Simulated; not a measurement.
## Ti8C7N (random rock-salt alloy of TiC and TiN): energy less the lowest against volume, fitted and tested on a withheld row

System: Ti8C7N (random rock-salt alloy of TiC and TiN), 32 Ti, 28 C and 4 N in the cell. Rock-salt TiC, 2 x 2 x 2 conventional cells, 4 of 32 C sites given to N at random (x = 0.125), lattice by Vegard's rule (a = 4.317 A); displaced by a Gaussian of 0.02 A. From the study “Scanning the volume in random rock-salt alloy of TiC and TiN”.

Method: Kohn-Sham DFT, PBE, PAW set soft_1, plane waves. With the ions carried along unrelaxed the modulus tends to lie above the relaxed one.

The atoms were relaxed once at the start and then carried along with the cell. A modulus read from these rows is that of clamped ions, which lies above the relaxed one where the sites aren't fixed by symmetry.

Results; the value marked ? is withheld:

| volume (Å³/atom) | energy less the lowest (meV/atom) |
| --- | --- |
| 9.6565 | ? |
| 9.9582 | 0.0 |
| 10.26 | 1.7 |
| 10.562 | 16.4 |
| 10.864 | 42.5 |
| 11.165 | 78.3 |
| 11.467 | 122.5 |

Q: Fit the rows given and predict the energy less the lowest at volume = 9.6565 Å³/atom.

**Law.** Energy against volume follows the Birch–Murnaghan form, which is a polynomial in the Eulerian strain: third order, a cubic in t = (V/10.562)^(−2/3) − 1. In symbols, E = c0 + c1 t + c2 t² + c3 t³, with energy less the lowest in meV/atom.

**Fit.** Least squares on 6 rows gives c0 = 16.432, c1 = -1086.55, c2 = 16908.8 and c3 = -280.695.

| volume (Å³/atom) | t | computed | fit | computed − fit |
| --- | --- | --- | --- | --- |
| 9.9582 | 0.040024 | 0.0 | 0.01 | -0.01 |
| 10.26 | 0.019528 | 1.7 | 1.66 | 0.04 |
| 10.562 | 0 | 16.4 | 16.43 | -0.03 |
| 10.864 | -0.018619 | 42.5 | 42.53 | -0.03 |
| 11.165 | -0.036338 | 78.3 | 78.25 | 0.05 |
| 11.467 | -0.053332 | 122.5 | 122.52 | -0.02 |

The slope vanishes at t = 0.03216, so the minimum lies at V = 10.562 × (1 + t)^(−3/2) = 10.07 Å³/atom. There B = V d²E/dV² = (4/9)(1 + t)² (d²E/dt²) / V = 254 GPa.

**Prediction.** At volume = 9.6565 Å³/atom, t = 0.061576, so the law predicts 13.57 meV/atom. The computed value is 13.7 meV/atom, 0.13 above the prediction. The row lies beyond the fitted rows, so this is an extrapolation. The miss is 4.1 times the rms residual of the fit, 0.03.

Measured cost of this study's runs, whether or not they are used above (single point, PBE, Ti8C7N, 64 atoms, k-mesh 2×2×2, cutoff 420 eV): 7 runs, 48 to 60 s each, on 4 threads of Arm Neoverse V1, shared host.

[Hosts, paths, dates, database ids (printed as entryN), source tags and the programs' standing remarks are cut or masked in the printed files.]

[Scripts of this kind were picked in part by their result: those with far moves, changed bonds, near-zero gaps or large misses at database cells are mostly left out.]
